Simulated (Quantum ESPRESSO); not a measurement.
# KZnCl3 (invented, perovskite type): band edges, effective masses and transport, part 4 of 6

Wanted: the gap, valleys, effective masses and constant-relaxation-time transport of KZnCl3 (invented, perovskite type).

Quantum ESPRESSO 7.5; DFT PBEsol, scalar-relativistic, plane waves, GBRV ultrasoft pseudopotentials.

So far, gap on the ground-state mesh (eV): step 2 (a first look on a coarse mesh) 1.08; step 3 (relaxation) 1.55. The relaxed cell has a = 4.863 Å (conventional setting).

## 5. Band mesh and path

A mesh of 10×10×10 points at fixed density shows where the extrema lie and feeds the interpolation.

nscf.in reads:

```
 &control
  verbosity = 'high'
    calculation='nscf',
    prefix='x',
    outdir='./tmp',
    pseudo_dir='./pseudo',
 /
 &system
  nbnd = 36
    ibrav=0,
    nat=5,
    ntyp=3,
    ecutwfc=45.0,
    ecutrho=270.0,
    occupations='fixed',
 /
 &electrons
  diago_full_acc = .true.
  diago_thr_init = 1.0d-9
    conv_thr=1.0d-12,
    mixing_beta=0.7,
    electron_maxstep=100,
 /
ATOMIC_SPECIES
 K      39.0983  K.upf
 Zn     65.3800  Zn.upf
 Cl     35.4500  Cl.upf
CELL_PARAMETERS angstrom
     4.863044324    0.000000000    0.000000000
     0.000000000    4.863044324    0.000000000
     0.000000000    0.000000000    4.863044324
ATOMIC_POSITIONS crystal
 K      0.000000000   0.000000000   0.000000000
 Zn     0.500000000   0.500000000   0.500000000
 Cl     0.500000000   0.500000000   0.000000000
 Cl     0.500000000   0.000000000   0.500000000
 Cl     0.000000000   0.500000000   0.500000000
K_POINTS automatic
 10 10 10 0 0 0
```

Launch:

```sh
OMP_NUM_THREADS=1 mpirun -n 4 pw.x -nk 4 -in nscf.in > nscf.out
```

Output:

```text
[banner, memory and clock lines left out]
Program PWSCF v.7.5

     Atomic positions and unit cell read from directory:
     ./tmp/x.save/

     Message from routine setup:
     using ibrav=0 with symmetry is DISCOURAGED, use correct ibrav instead

     G-vector sticks info

     bravais-lattice index     =            0
     lattice parameter (alat)  =       9.1898  a.u.
     unit-cell volume          =     776.1064 (a.u.)^3
     number of atoms/cell      =            5
     number of atomic types    =            3
     number of electrons       =        50.00
     number of Kohn-Sham states=           36
     kinetic-energy cutoff     =      45.0000  Ry
     charge density cutoff     =     270.0000  Ry
     Exchange-correlation= SLA  PW   PSX  PSC
                           (   1   4  10   8   0   0   0)

     celldm(1)=   9.189822  celldm(2)=   0.000000  celldm(3)=   0.000000
     celldm(4)=   0.000000  celldm(5)=   0.000000  celldm(6)=   0.000000

     crystal axes: (cart. coord. in units of alat)
               a(1) = (   1.000000   0.000000   0.000000 )
               a(2) = (   0.000000   1.000000   0.000000 )
               a(3) = (   0.000000   0.000000   1.000000 )

     reciprocal axes: (cart. coord. in units 2 pi/alat)
               b(1) = (  1.000000  0.000000  0.000000 )
               b(2) = (  0.000000  1.000000  0.000000 )
               b(3) = (  0.000000  0.000000  1.000000 )

     PseudoPot. # 1 for K  read from file:
     ./pseudo/K.upf
     Pseudo is Ultrasoft + core correction, Zval =  9.0
     Using radial grid of  841 points,  6 beta functions with:
                l(1) =   0
                l(2) =   0
                l(3) =   1
                l(4) =   1
                l(5) =   2
                l(6) =   2
     Q(r) pseudized with  6 coefficients,  rinner =    1.500   1.500   1.500
                                                       1.500   1.500

     PseudoPot. # 2 for Zn read from file:
     ./pseudo/Zn.upf
     Pseudo is Ultrasoft, Zval = 20.0
     Using radial grid of  943 points,  6 beta functions with:
                l(1) =   0
                l(2) =   0
                l(3) =   1
                l(4) =   1
                l(5) =   2
                l(6) =   2
     Q(r) pseudized with  8 coefficients,  rinner =    1.100   1.100   1.100
                                                       1.100   1.100

     PseudoPot. # 3 for Cl read from file:
     ./pseudo/Cl.upf
     Pseudo is Ultrasoft + core correction, Zval =  7.0
     Using radial grid of  909 points,  6 beta functions with:
                l(1) =   0
                l(2) =   0
                l(3) =   1
                l(4) =   1
                l(5) =   2
                l(6) =   2
     Q(r) pseudized with  8 coefficients,  rinner =    1.300   1.300   1.300
                                                       1.300   1.300

     atomic species   valence    mass     pseudopotential
     K                 9.00    39.09830     K ( 1.00)
     Zn               20.00    65.38000     Zn( 1.00)
     Cl                7.00    35.45000     Cl( 1.00)

     48 Sym. Ops., with inversion, found

   Cartesian axes

     site n.     atom                  positions (alat units)
         1        K      tau(   1) = (   0.0000000   0.0000000   0.0000000  )
         2        Zn     tau(   2) = (   0.5000000   0.5000000   0.5000000  )
         3        Cl     tau(   3) = (   0.5000000   0.5000000   0.0000000  )
         4        Cl     tau(   4) = (   0.5000000   0.0000000   0.5000000  )
         5        Cl     tau(   5) = (   0.0000000   0.5000000   0.5000000  )

   Crystallographic axes

     site n.     atom                  positions (cryst. coord.)
         1        K      tau(   1) = (  0.0000000  0.0000000  0.0000000  )
         2        Zn     tau(   2) = (  0.5000000  0.5000000  0.5000000  )
         3        Cl     tau(   3) = (  0.5000000  0.5000000  0.0000000  )
         4        Cl     tau(   4) = (  0.5000000  0.0000000  0.5000000  )
         5        Cl     tau(   5) = (  0.0000000  0.5000000  0.5000000  )

     number of k points=    56
                       cart. coord. in units 2pi/alat
        k(    1) = (   0.0000000   0.0000000   0.0000000), wk =   0.0020000
        k(    2) = (   0.0000000   0.0000000   0.1000000), wk =   0.0120000
        k(    3) = (   0.0000000   0.0000000   0.2000000), wk =   0.0120000
        k(    4) = (   0.0000000   0.0000000   0.3000000), wk =   0.0120000
        k(    5) = (   0.0000000   0.0000000   0.4000000), wk =   0.0120000
        k(    6) = (   0.0000000   0.0000000  -0.5000000), wk =   0.0060000
        [...]

                       cryst. coord.
        k(    1) = (   0.0000000   0.0000000   0.0000000), wk =   0.0020000
        k(    2) = (   0.0000000   0.0000000   0.1000000), wk =   0.0120000
        k(    3) = (   0.0000000   0.0000000   0.2000000), wk =   0.0120000
        k(    4) = (   0.0000000   0.0000000   0.3000000), wk =   0.0120000
        k(    5) = (   0.0000000   0.0000000   0.4000000), wk =   0.0120000
        k(    6) = (   0.0000000   0.0000000  -0.5000000), wk =   0.0060000
        [...]

     Dense  grid:    57873 G-vectors     FFT dimensions: (  50,  50,  50)

     Smooth grid:    31559 G-vectors     FFT dimensions: (  40,  40,  40)

     Dynamical RAM for                 wfc:       2.17 MB

     Dynamical RAM for     wfc (w. buffer):       2.17 MB

     Dynamical RAM for           str. fact:       2.65 MB

     Dynamical RAM for           local pot:       0.00 MB

     Dynamical RAM for          nlocal pot:       5.43 MB

     Dynamical RAM for                qrad:       3.96 MB

     Dynamical RAM for          rho,v,vnew:       5.51 MB

     Dynamical RAM for           G-vectors:       3.55 MB

     Dynamical RAM for          h,s,v(r/c):       0.24 MB

     Dynamical RAM for          <psi|beta>:       0.05 MB

     Dynamical RAM for                 psi:       4.35 MB

     Dynamical RAM for                hpsi:       4.35 MB

     Dynamical RAM for                spsi:       4.35 MB

     Dynamical RAM for      wfcinit/wfcrot:       4.38 MB

     Dynamical RAM for           addusdens:      42.39 MB

     The potential is recalculated from file :
     ./tmp/x.save/charge-density

     negative rho (up, down):  4.429E-02 0.000E+00
     Starting wfcs are   33 randomized atomic wfcs +    3 random wfcs

     Band Structure Calculation
     Davidson diagonalization with overlap

     Computing kpt #:     1  of    14 on this pool

     Computing kpt #:     2  of    14 on this pool

     Computing kpt #:     3  of    14 on this pool

     Computing kpt #:     4  of    14 on this pool
     c_bands:  1 eigenvalues not converged

     Computing kpt #:     5  of    14 on this pool

     Computing kpt #:     6  of    14 on this pool

     Computing kpt #:     7  of    14 on this pool

     Computing kpt #:     8  of    14 on this pool

     Computing kpt #:     9  of    14 on this pool

     Computing kpt #:    10  of    14 on this pool

     Computing kpt #:    11  of    14 on this pool

     Computing kpt #:    12  of    14 on this pool

     Computing kpt #:    13  of    14 on this pool

     Computing kpt #:    14  of    14 on this pool

     ethr =  1.00E-09,  avg # of iterations = 61.5

     End of band structure calculation

          k = 0.0000 0.0000 0.0000 (  3911 PWs)   bands (ev):

  -120.2035 -74.5495 -74.5495 -74.5495 -24.0864 -10.5321  -9.4364  -9.4364
    -7.6373  -7.6373  -7.6373  -1.5366  -1.5366  -1.5366  -1.3502  -1.3502
     0.0761   0.0761   0.0761   2.7291   2.7291   2.7291   3.0545   3.0545
     3.0545   5.1371   9.0117  10.4661  10.4661  11.3771  11.3771  11.3771
    14.8136  14.8136  14.8136  16.6227

          k = 0.0000 0.0000 0.1000 (  3927 PWs)   bands (ev):

  -120.2035 -74.5496 -74.5495 -74.5495 -24.0863 -10.5121  -9.4591  -9.4353
    -7.6366  -7.6366  -7.6305  -1.5429  -1.5429  -1.5365  -1.4646  -1.3502
     0.0983   0.0983   0.1770   2.6997   2.7108   2.7108   2.8935   3.0319
     3.0319   5.4004   9.1534  10.5448  10.5906  11.4271  11.4871  11.4871
    14.6565  14.8479  14.8479  16.1651

          k = 0.0000 0.0000 0.2000 (  3940 PWs)   bands (ev):

  -120.2035 -74.5496 -74.5495 -74.5495 -24.0860 -10.4554  -9.5218  -9.4324
    -7.6347  -7.6347  -7.6132  -1.7104  -1.5590  -1.5590  -1.5362  -1.3500
     0.1578   0.1578   0.3977   2.5459   2.6248   2.6564   2.6564   2.9786
     2.9786   6.0526   9.5455  10.7636  10.9350  11.5755  11.8049  11.8049
    14.2556  14.9442  14.9442  15.1261

          k = 0.0000 0.0000 0.3000 (  3960 PWs)   bands (ev):

  -120.2036 -74.5496 -74.5496 -74.5496 -24.0856 -10.3738  -9.6097  -9.4289
    -7.6324  -7.6324  -7.5937  -1.9539  -1.5779  -1.5779  -1.5359  -1.3498
     0.2343   0.2343   0.6400   2.1722   2.5360   2.5762   2.5762   2.9238
     2.9238   6.9084  10.1008  11.0516  11.4110  11.8159  12.2973  12.2973
    13.7446  13.8281  15.0518  15.0521

     [... levels at further points cut ...]
          k =-0.5000-0.5000-0.5000 (  3912 PWs)   bands (ev):

  -120.2035 -74.5495 -74.5495 -74.5495 -24.0832  -9.7036  -9.7036  -9.7036
    -7.6670  -7.6670  -7.6670  -2.4207  -2.1492  -2.1492  -1.6846  -1.6846
    -1.6846   1.4584   1.4584   1.4584   3.5748   3.5748   3.5868   3.5868
     3.5868   9.8370   9.8370   9.8370  10.1827  12.4800  12.6753  12.6753
    12.6753  13.7110  13.7110  15.2516

     highest occupied, lowest unoccupied level (ev):     3.5868    5.1371

     XML data file, pseudopotentials, collected wavefunctions
```

Wall time 29 s (4 MPI ranks of Intel Xeon Platinum 8488C (Sapphire Rapids), shared host); peak memory 0.11 GiB.

This step gave:

* gap on the band mesh: 1.550 eV

(Continued in part 5 of 6.)

[Launcher and loader lines and one remark on files are left out of these logs.]

[Logs are printed without paths, hosts, clocks, repeated set-up lines and the standing remarks that a program may print on its own settings, such as how far it seeks lower states.]

[Hosts, paths, dates, database ids (printed as entryN), source tags and the programs' standing remarks are cut or masked in the printed files.]
